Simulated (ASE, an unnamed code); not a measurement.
# Relaxing AlP(110)/C(100) interface (210 atoms), part 2 of 3

Aim: bring AlP(110)/C(100) interface (210 atoms) to a nearby minimum of the energy and see what moves.

unnamed code; Kohn-Sham DFT, revPBE, PAW (set soft_2), plane waves.

The cell: 24 Al, 24 P and 162 C. The host structure and its lattice constant were typed by rule, without a check against the phase diagram. The main run has no spin polarisation. Only the Γ point is sampled, in a cell whose shortest periodic width is 13 Å.

So far. Step 2 (Single point at the start): Neighbours are counted within 1.85 Å (C-C), 2.62 Å (C-Al), 2.23 Å (C-P), 2.83 Å (Al-P).

## 3. Relaxation

The atoms are relaxed in the fixed cell, aiming at the force tolerance of the input.

Contents of input.yaml:

```yaml
crystal:
  lattice:
    - [12.8364, 0.0, 0.0]
    - [-2.40095, 13.26659, 0.0]
    - [0.0, 0.0, 22.29349]
  atoms:
    [... the 210 atom lines of step 2 ...]
kpoints:
  mp_grid: { grid: [1, 1, 1] }
hamiltonian:
  xc: revpbe
scf:
  occupations: { method: fermi_dirac, width: 0.05 }
output:
  forces: true
relax:
  f_tol: 0.03
  max_steps: 91
```

Launch:

```bash
$ dft run input.yaml --threads 4 --pin off --max-ram 8192MiB --backend cpu --events-out ev --progress --plain --runs-dir out
```

Numbers of over 12 decimals in the logs are rounded to 6 here.

What it wrote:

```text
[...]
Crystal: 210 atoms, lattice volume = 3796.476 Å³
Basis set: ecut = 420 eV, 74269 PW (Γ), exchange–correlation on 180×192×300 points (8 copies of the dense FFT grid, shifted against one another)
Bands: 630, of which v1, the nominal top of the filled ones, is band 420 counted from 1 (419 counted from 0)
Symmetry: 1 space group operations
[...]
k-points: 1
[...]
SCF iter   1: F=—  HF=-71778.110903 eV  |F-HF|=—  |Δ(HF+E_count)|=         —  Δρ=2.30e-2  dr2=3.19e2  ethr=1.77e-3  ⟨swp⟩=7.0  Hψ=3266  notcnv=0  defer=155
[...]
SCF iter  11: F=-71770.238416 eV  HF=-71770.238417 eV  |F-HF|=1.77e-6  |Δ(HF+E_count)|=   4.90e-6  Δρ=9.43e-6  dr2=6.60e-6  ethr=2.68e-9  ⟨swp⟩=4.0  Hψ=1528  notcnv=0
SCF 1 converged in 11 iterations: F = -71770.238416 eV  dr2 = 6.60e-6
[...]
relax step   1: F+E_penalty+E_count = -71770.23841556 eV  Δ(F+E_penalty+E_count) = +0.000e0 eV  max|allowed force component| = 4.320e0 eV/Å  Δτ_max = 0.0000 Å  (11 SCF iters, dr2 threshold 2.25e-5 eV, accepted)
[...]
relax step   2: F+E_penalty+E_count = -71783.61631836 eV  Δ(F+E_penalty+E_count) = -1.338e1 eV  max|allowed force component| = 2.494e0 eV/Å  Δτ_max = 0.1949 Å  (8 SCF iters, dr2 threshold 1.00e-4 eV, accepted)
[...]
relax step   3: F+E_penalty+E_count = -71791.48201636 eV  Δ(F+E_penalty+E_count) = -7.866e0 eV  max|allowed force component| = 1.442e0 eV/Å  Δτ_max = 0.1949 Å  (10 SCF iters, dr2 threshold 1.00e-4 eV, accepted)
relax step   4: F+E_penalty+E_count = -71797.83252052 eV  Δ(F+E_penalty+E_count) = -6.351e0 eV  max|allowed force component| = 1.927e0 eV/Å  Δτ_max = 0.1950 Å  (11 SCF iters, dr2 threshold 1.00e-4 eV, accepted)
relax step   5: F+E_penalty+E_count = -71804.55634006 eV  Δ(F+E_penalty+E_count) = -6.724e0 eV  max|allowed force component| = 2.997e0 eV/Å  Δτ_max = 0.1977 Å  (10 SCF iters, dr2 threshold 1.00e-4 eV, accepted)
relax step   6: F+E_penalty+E_count = -71812.35185686 eV  Δ(F+E_penalty+E_count) = -7.796e0 eV  max|allowed force component| = 4.285e0 eV/Å  Δτ_max = 0.1987 Å  (10 SCF iters, dr2 threshold 1.00e-4 eV, accepted)
relax step   7: F+E_penalty+E_count = -71821.93091833 eV  Δ(F+E_penalty+E_count) = -9.579e0 eV  max|allowed force component| = 7.511e0 eV/Å  Δτ_max = 0.1947 Å  (12 SCF iters, dr2 threshold 1.00e-4 eV, accepted)
relax step   8: F+E_penalty+E_count = -71828.49937485 eV  Δ(F+E_penalty+E_count) = -6.568e0 eV  max|allowed force component| = 1.121e1 eV/Å  Δτ_max = 0.1961 Å  (12 SCF iters, dr2 threshold 1.00e-4 eV, accepted)
relax step   9: F+E_penalty+E_count = -71833.41688453 eV  Δ(F+E_penalty+E_count) = -4.918e0 eV  max|allowed force component| = 6.918e0 eV/Å  Δτ_max = 0.2000 Å  (11 SCF iters, dr2 threshold 1.00e-4 eV, accepted)
relax step  10: F+E_penalty+E_count = -71835.59534779 eV  Δ(F+E_penalty+E_count) = -2.178e0 eV  max|allowed force component| = 9.445e0 eV/Å  Δτ_max = 0.1947 Å  (11 SCF iters, dr2 threshold 1.00e-4 eV, accepted)
relax step  11: F+E_penalty+E_count = -71837.97127760 eV  Δ(F+E_penalty+E_count) = -2.376e0 eV  max|allowed force component| = 4.381e0 eV/Å  Δτ_max = 0.2000 Å  (10 SCF iters, dr2 threshold 1.00e-4 eV, accepted)
relax step  12: F+E_penalty+E_count = -71839.70403539 eV  Δ(F+E_penalty+E_count) = -1.733e0 eV  max|allowed force component| = 2.489e0 eV/Å  Δτ_max = 0.1946 Å  (9 SCF iters, dr2 threshold 1.00e-4 eV, accepted)
relax step  13: F+E_penalty+E_count = -71841.01914395 eV  Δ(F+E_penalty+E_count) = -1.315e0 eV  max|allowed force component| = 3.472e0 eV/Å  Δτ_max = 0.2000 Å  (10 SCF iters, dr2 threshold 1.00e-4 eV, accepted)
relax step  14: F+E_penalty+E_count = -71841.22667824 eV  Δ(F+E_penalty+E_count) = -2.075e-1 eV  max|allowed force component| = 7.109e0 eV/Å  Δτ_max = 0.1946 Å  (10 SCF iters, dr2 threshold 1.00e-4 eV, accepted)
relax step  15: F+E_penalty+E_count = -71841.47068031 eV  Δ(F+E_penalty+E_count) = -2.440e-1 eV  max|allowed force component| = 7.492e-1 eV/Å  Δτ_max = 0.2000 Å  (12 SCF iters, dr2 threshold 1.00e-4 eV, accepted)
relax step  16: F+E_penalty+E_count = -71841.74681065 eV  Δ(F+E_penalty+E_count) = -2.761e-1 eV  max|allowed force component| = 8.433e-1 eV/Å  Δτ_max = 0.1736 Å  (11 SCF iters, dr2 threshold 3.51e-5 eV, accepted)
relax step  17: F+E_penalty+E_count = -71841.81037074 eV  Δ(F+E_penalty+E_count) = -6.356e-2 eV  max|allowed force component| = 2.520e-1 eV/Å  Δτ_max = 0.0477 Å  (10 SCF iters, dr2 threshold 4.44e-5 eV, accepted)
relax step  18: F+E_penalty+E_count = -71841.83746560 eV  Δ(F+E_penalty+E_count) = -2.709e-2 eV  max|allowed force component| = 2.087e-1 eV/Å  Δτ_max = 0.0461 Å  (13 SCF iters, dr2 threshold 5.67e-6 eV, accepted)
relax step  19: F+E_penalty+E_count = -71841.85750438 eV  Δ(F+E_penalty+E_count) = -2.004e-2 eV  max|allowed force component| = 2.604e-1 eV/Å  Δτ_max = 0.0902 Å  (15 SCF iters, dr2 threshold 3.89e-6 eV, accepted)
relax step  20: F+E_penalty+E_count = -71841.87185914 eV  Δ(F+E_penalty+E_count) = -1.435e-2 eV  max|allowed force component| = 1.664e-1 eV/Å  Δτ_max = 0.0239 Å  (8 SCF iters, dr2 threshold 4.65e-5 eV, accepted)
relax step  21: F+E_penalty+E_count = -71841.89124207 eV  Δ(F+E_penalty+E_count) = -1.938e-2 eV  max|allowed force component| = 1.411e-1 eV/Å  Δτ_max = 0.0616 Å  (11 SCF iters, dr2 threshold 1.13e-5 eV, accepted)
relax step  22: F+E_penalty+E_count = -71841.90393006 eV  Δ(F+E_penalty+E_count) = -1.269e-2 eV  max|allowed force component| = 2.121e-1 eV/Å  Δτ_max = 0.0924 Å  (12 SCF iters, dr2 threshold 8.13e-6 eV, accepted)
relax step  23: F+E_penalty+E_count = -71841.91672766 eV  Δ(F+E_penalty+E_count) = -1.280e-2 eV  max|allowed force component| = 1.688e-1 eV/Å  Δτ_max = 0.0524 Å  (11 SCF iters, dr2 threshold 3.23e-5 eV, accepted)
relax step  24: F+E_penalty+E_count = -71841.94390822 eV  Δ(F+E_penalty+E_count) = -2.718e-2 eV  max|allowed force component| = 2.465e-1 eV/Å  Δτ_max = 0.1334 Å  (12 SCF iters, dr2 threshold 1.80e-5 eV, accepted)
[...]
relax step  26: F+E_penalty+E_count = -71842.00236393 eV  Δ(F+E_penalty+E_count) = +1.412e-2 eV  max|allowed force component| = 7.726e-1 eV/Å  Δτ_max = 0.1960 Å  (7 SCF iters, dr2 threshold 6.79e-5 eV, rejected (line search))
relax step  27: F+E_penalty+E_count = -71842.05243050 eV  Δ(F+E_penalty+E_count) = -3.595e-2 eV  max|allowed force component| = 2.490e-1 eV/Å  Δτ_max = 0.0980 Å  (14 SCF iters, accepted)
[...]
relax step  31: F+E_penalty+E_count = -71842.13435247 eV  Δ(F+E_penalty+E_count) = -2.757e-2 eV  max|allowed force component| = 2.689e-1 eV/Å  Δτ_max = 0.0752 Å  (7 SCF iters, dr2 threshold 1.02e-5 eV, accepted)
relax step  32: F+E_penalty+E_count = -71842.20279712 eV  Δ(F+E_penalty+E_count) = -6.844e-2 eV  max|allowed force component| = 4.543e-1 eV/Å  Δτ_max = 0.1253 Å  (6 SCF iters, dr2 threshold 7.23e-5 eV, accepted)
relax step  33: F+E_penalty+E_count = -71842.38667974 eV  Δ(F+E_penalty+E_count) = -1.839e-1 eV  max|allowed force component| = 6.566e-1 eV/Å  Δτ_max = 0.1937 Å  (6 SCF iters, dr2 threshold 1.00e-4 eV, accepted)
relax step  34: F+E_penalty+E_count = -71842.59541466 eV  Δ(F+E_penalty+E_count) = -2.087e-1 eV  max|allowed force component| = 6.442e-1 eV/Å  Δτ_max = 0.2000 Å  (7 SCF iters, dr2 threshold 1.00e-4 eV, accepted)
relax step  35: F+E_penalty+E_count = -71842.74869970 eV  Δ(F+E_penalty+E_count) = -1.533e-1 eV  max|allowed force component| = 4.165e-1 eV/Å  Δτ_max = 0.1937 Å  (6 SCF iters, dr2 threshold 1.00e-4 eV, accepted)
relax step  36: F+E_penalty+E_count = -71842.79737896 eV  Δ(F+E_penalty+E_count) = -4.868e-2 eV  max|allowed force component| = 1.297e-1 eV/Å  Δτ_max = 0.0446 Å  (6 SCF iters, dr2 threshold 7.25e-5 eV, accepted)
relax step  37: F+E_penalty+E_count = -71842.80489185 eV  Δ(F+E_penalty+E_count) = -7.513e-3 eV  max|allowed force component| = 9.845e-2 eV/Å  Δτ_max = 0.0259 Å  (8 SCF iters, dr2 threshold 1.63e-6 eV, accepted)
relax step  38: F+E_penalty+E_count = -71842.80751888 eV  Δ(F+E_penalty+E_count) = -2.627e-3 eV  max|allowed force component| = 4.013e-2 eV/Å  Δτ_max = 0.0120 Å  (8 SCF iters, dr2 threshold 9.40e-7 eV, accepted)
[...]
relax step  39: F+E_penalty+E_count = -71842.80812054 eV  Δ(F+E_penalty+E_count) = -6.017e-4 eV  max|allowed force component| = 2.071e-2 eV/Å  Δτ_max = 0.0044 Å  (8 SCF iters, accepted)
SCF converged after 8 iterations
Free energy (F): -71842.808121 eV
[...]
Internal energy: -71842.743526 eV  (E = F + TS)
E sigma→0 (E₀):  -71842.775823 eV
Entropy (-TS):   -0.064595 eV (-0.308 meV/atom)
Fermi energy:    2.342041 eV
[...]
--- Forces (eV/Å), atoms counted from 1 ---
  atom   1  Al     0.00129947     0.00053255     0.00136879
  atom   2  P     -0.00081583    -0.00002802    -0.00211832
  atom   3  Al     0.00220839    -0.00005775     0.00003824
  atom   4  P     -0.00230522     0.00103149     0.00015613
  atom   5  Al    -0.00060845    -0.00061844     0.00087770
  atom   6  P      0.00527742    -0.00421423    -0.00102398
  atom   7  Al    -0.00018015    -0.00028395    -0.00000777
  atom   8  P      0.00127407    -0.00002772     0.00031366
  atom   9  Al     0.00092345     0.00019003    -0.00046879
  atom  10  P     -0.00046907     0.00053604    -0.00071503
  atom  11  Al    -0.00025496    -0.00093798    -0.00080714
  atom  12  P     -0.00114326     0.00028647     0.00235966
  atom  13  Al     0.00073785     0.00304264     0.00198374
  atom  14  P     -0.00001716    -0.00024722    -0.00025651
[...]
atom 209  C     -0.00046472    -0.01079353     0.00119641
  atom 210  C     -0.00085993    -0.00125187    -0.00211064
  max |Σ_I F_I| component: 2.51e-4 eV/Å
--- Relaxed structure (39 steps of the walk, 38 accepted, 0 SCFs on fresh bases) ---
  F+E_penalty+E_count = -71842.80812054 eV   max|allowed force component| = 2.071e-2 eV/Å
  atoms:
    - { symbol: Al, position: [-0.026331, -0.034171, 0.304043] }
    - { symbol: P, position: [0.055114, 0.346707, 0.272125] }
    - { symbol: Al, position: [0.992277, 0.246449, 0.356733] }
    - { symbol: P, position: [0.063782, 0.097954, 0.361966] }
[...]
- { symbol: C, position: [0.051626, 0.242050, 0.719279] }
```

It took 19 min on 4 threads of Intel Xeon 6975P-C (Granite Rapids), shared host; peak memory 5.6 GiB; 71 min of CPU time.

Relaxation path (22 of 39):

```
step  energy less that of the first step (eV)  largest force component (eV/Å)
   1                                   0.0000                          4.3201
   3                                 -21.2436                          1.4418
   5                                 -34.3179                          2.9973
   6                                 -42.1134                          4.2848
   8                                 -58.2610                         11.2105
  10                                 -65.3569                          9.4446
  12                                 -69.4656                          2.4892
  14                                 -70.9883                          7.1093
  15                                 -71.2323                          0.7492
  17                                 -71.5720                          0.2520
  19                                 -71.6191                          0.2604
  21                                 -71.6528                          0.1411
  23                                 -71.6783                          0.1688
  25                                 -71.7781                          0.2606
  26                                 -71.7639                          0.7726
  28                                 -71.8394                          0.1681
  30                                 -71.8684                          0.1652
  32                                 -71.9644                          0.4543
  34                                 -72.3570                          0.6442
  35                                 -72.5103                          0.4165
  37                                 -72.5665                          0.0985
  39                                 -72.5697                          0.0207
```

Relaxation step 26 was tried and not accepted.

The atoms that moved most (Å):

```csv
atom,dx,dy,dz,length
Al41,-0.734,-0.962,0.601,1.351
P36,-0.881,-0.313,0.582,1.101
Al5,-0.420,0.928,0.403,1.095
Al23,-0.623,0.870,0.179,1.085
Al29,0.396,0.858,0.485,1.062
Al17,0.725,0.523,0.454,1.003
Al1,-0.267,-0.454,0.781,0.942
Al37,-0.186,-0.274,0.880,0.940
```

The relaxation changed the energy by -346 meV/atom, and atoms moved by 0.42 Å r.m.s., 1.4 Å at most.

## 4. Distances and neighbours after relaxation

Bonds before and after, by the cutoffs listed below:

| pair | bonds before | bonds after | mean before (Å) | mean after (Å) | spread before (Å) | spread after (Å) |
| --- | --- | --- | --- | --- | --- | --- |
| C-C | 270 | 293 | 1.542 | 1.544 | 0.027 | 0.057 |
| C-Al | 6 | 14 | 2.142 | 2.047 | 0.077 | 0.044 |
| C-P | 4 | 12 | 2.104 | 1.975 | 0.086 | 0.118 |
| Al-P | 80 | 75 | 2.372 | 2.382 | 0.033 | 0.075 |

Normalised to the volume that the atoms fill. Pair distribution functions g(r), in bins of 0.2 Å:

| r (Å) | total | C-C | C-Al | C-P | Al-Al | Al-P | P-P |
| --- | --- | --- | --- | --- | --- | --- | --- |
| 1.30 | 0.22 | 0.37 | 0.00 | 0.00 | 0.00 | 0.00 | 0.00 |
| 1.50 | 3.91 | 6.56 | 0.00 | 0.00 | 0.00 | 0.00 | 0.00 |
| 1.70 | 0.56 | 0.92 | 0.00 | 0.07 | 0.00 | 0.00 | 0.00 |
| 1.90 | 0.10 | 0.00 | 0.17 | 0.41 | 0.00 | 0.00 | 0.00 |
| 2.10 | 0.17 | 0.07 | 0.56 | 0.19 | 0.00 | 0.00 | 0.00 |
| 2.30 | 1.30 | 1.55 | 0.00 | 0.00 | 0.00 | 14.46 | 0.00 |
| 2.50 | 2.95 | 4.72 | 0.07 | 0.04 | 0.00 | 4.33 | 0.00 |
| 2.70 | 1.24 | 2.02 | 0.11 | 0.03 | 0.00 | 0.41 | 0.00 |
| 2.90 | 1.61 | 2.41 | 0.41 | 0.57 | 0.00 | 0.00 | 0.00 |
| 3.10 | 0.97 | 1.42 | 0.42 | 0.22 | 0.29 | 0.16 | 0.31 |
| 3.30 | 0.41 | 0.34 | 0.36 | 0.35 | 4.56 | 0.39 | 0.79 |
| 3.50 | 0.98 | 1.38 | 0.32 | 0.34 | 1.47 | 0.59 | 0.96 |
| 3.70 | 0.90 | 1.18 | 0.23 | 0.30 | 3.83 | 0.85 | 2.93 |
| 3.90 | 1.45 | 1.98 | 0.21 | 0.28 | 5.51 | 0.67 | 6.86 |
| 4.10 | 0.72 | 0.77 | 0.37 | 0.42 | 2.08 | 1.61 | 4.15 |
| 4.30 | 1.29 | 1.80 | 0.45 | 0.48 | 0.63 | 1.41 | 1.10 |
| 4.50 | 1.34 | 1.88 | 0.46 | 0.40 | 0.70 | 2.06 | 0.43 |
| 4.70 | 1.11 | 1.47 | 0.42 | 0.39 | 0.53 | 2.90 | 0.52 |
| 4.90 | 0.78 | 1.01 | 0.46 | 0.32 | 0.36 | 1.08 | 0.36 |
| 5.10 | 0.86 | 1.16 | 0.35 | 0.39 | 0.89 | 0.83 | 0.34 |
| 5.30 | 0.98 | 1.31 | 0.44 | 0.51 | 0.72 | 0.67 | 0.82 |
| 5.50 | 0.80 | 0.89 | 0.60 | 0.60 | 1.06 | 1.25 | 0.86 |
| 5.70 | 1.19 | 1.56 | 0.65 | 0.56 | 0.80 | 0.90 | 0.54 |
| 5.90 | 0.66 | 0.68 | 0.59 | 0.52 | 0.93 | 1.46 | 0.50 |
| 6.10 | 0.60 | 0.61 | 0.57 | 0.47 | 0.47 | 1.49 | 0.55 |
| 6.30 | 0.91 | 1.12 | 0.56 | 0.56 | 1.10 | 0.59 | 0.81 |
| 6.50 | 0.80 | 0.90 | 0.58 | 0.56 | 1.85 | 0.55 | 1.45 |
| 6.70 | 1.12 | 1.40 | 0.68 | 0.56 | 1.69 | 0.78 | 2.57 |

Bonds by pair of elements; cutoffs follow the first minimum of g(r), held within bounds set by covalent radii, and pairs that aren't listed don't count as bonded:

```csv
pair A-B,cutoff (Å),bonds,mean length (Å),spread (Å),shortest (Å),B about A,A about B
C-C,1.85,293,1.54,0.057,1.38,3.62,3.62
C-Al,2.3,14,2.05,0.044,1.94,0.086,0.583
C-P,2.23,12,1.98,0.118,1.78,0.074,0.5
Al-P,2.88,75,2.38,0.075,2.26,3.12,3.12
```

How many atoms have how many bonded neighbours:

```
element  mean  2   3    4  5
     Al  3.71  0   8   15  1
      C  3.78  3  30  129  0
      P  3.62  0   9   15  0
```

Bond angles, per cent of each kind in bins of 5°:

| angle (°) | C-C-C | P-Al-P | Al-P-Al | Al-C-C | C-C-P |
| --- | --- | --- | --- | --- | --- |
| 60–65 | 0.0 | 0.0 | 0.0 | 2.5 | 0.0 |
| 65–70 | 0.0 | 0.0 | 0.0 | 2.5 | 0.0 |
| 70–75 | 0.0 | 1.2 | 0.0 | 0.0 | 0.0 |
| 75–80 | 0.0 | 0.0 | 0.0 | 0.0 | 0.0 |
| 80–85 | 0.0 | 1.2 | 0.0 | 10.0 | 3.1 |
| 85–90 | 0.0 | 2.3 | 17.6 | 0.0 | 3.1 |
| 90–95 | 6.3 | 4.7 | 11.8 | 2.5 | 0.0 |
| 95–100 | 5.0 | 2.3 | 2.4 | 5.0 | 0.0 |
| 100–105 | 12.0 | 12.8 | 14.1 | 15.0 | 18.8 |
| 105–110 | 30.1 | 17.4 | 10.6 | 10.0 | 31.2 |
| 110–115 | 29.2 | 18.6 | 20.0 | 15.0 | 3.1 |
| 115–120 | 12.2 | 15.1 | 9.4 | 7.5 | 9.4 |
| 120–125 | 4.3 | 12.8 | 9.4 | 5.0 | 6.2 |
| 125–130 | 0.9 | 8.1 | 2.4 | 2.5 | 3.1 |
| 130–135 | 0.0 | 1.2 | 1.2 | 2.5 | 6.2 |
| 135–140 | 0.0 | 1.2 | 1.2 | 12.5 | 15.6 |
| 140–145 | 0.0 | 0.0 | 0.0 | 7.5 | 0.0 |
| 145–150 | 0.0 | 0.0 | 0.0 | 0.0 | 0.0 |
| 150–155 | 0.0 | 1.2 | 0.0 | 0.0 | 0.0 |

Bond angles (no mean is given where the spread exceeds 20°):

```
  angle  count  mean (°)  spread (°)
  C-C-C    794       109         7.2
 P-Al-P     86       112        11.8
Al-P-Al     85       106        12.5
 Al-C-C     40       111        19.8
  C-C-P     32       114        14.3
```

Bond length by coordination (bonds to H left out):

```csv
element,coordination,atoms,mean bond length (Å)
Al,3,8,2.33
Al,4,15,2.33
Al,5,1,2.35
C,2,3,1.46
C,3,30,1.50
C,4,129,1.58
P,3,9,2.34
P,4,15,2.32
```

Counting bonds as in the table, 62 % of Al atoms have 4, 80 % of C atoms have 4 and 62 % of P atoms have 4 bonded neighbours. The C-C-C angle averages 109° with a spread of 7°.

[end of part 2 of 3]

[Logs are printed without paths, hosts, clocks, repeated set-up lines and the standing remarks that a program may print on its own settings, such as how far it seeks lower states.]

[Hosts, paths, dates, database ids (printed as entryN), source tags and the programs' standing remarks are cut or masked in the printed files.]
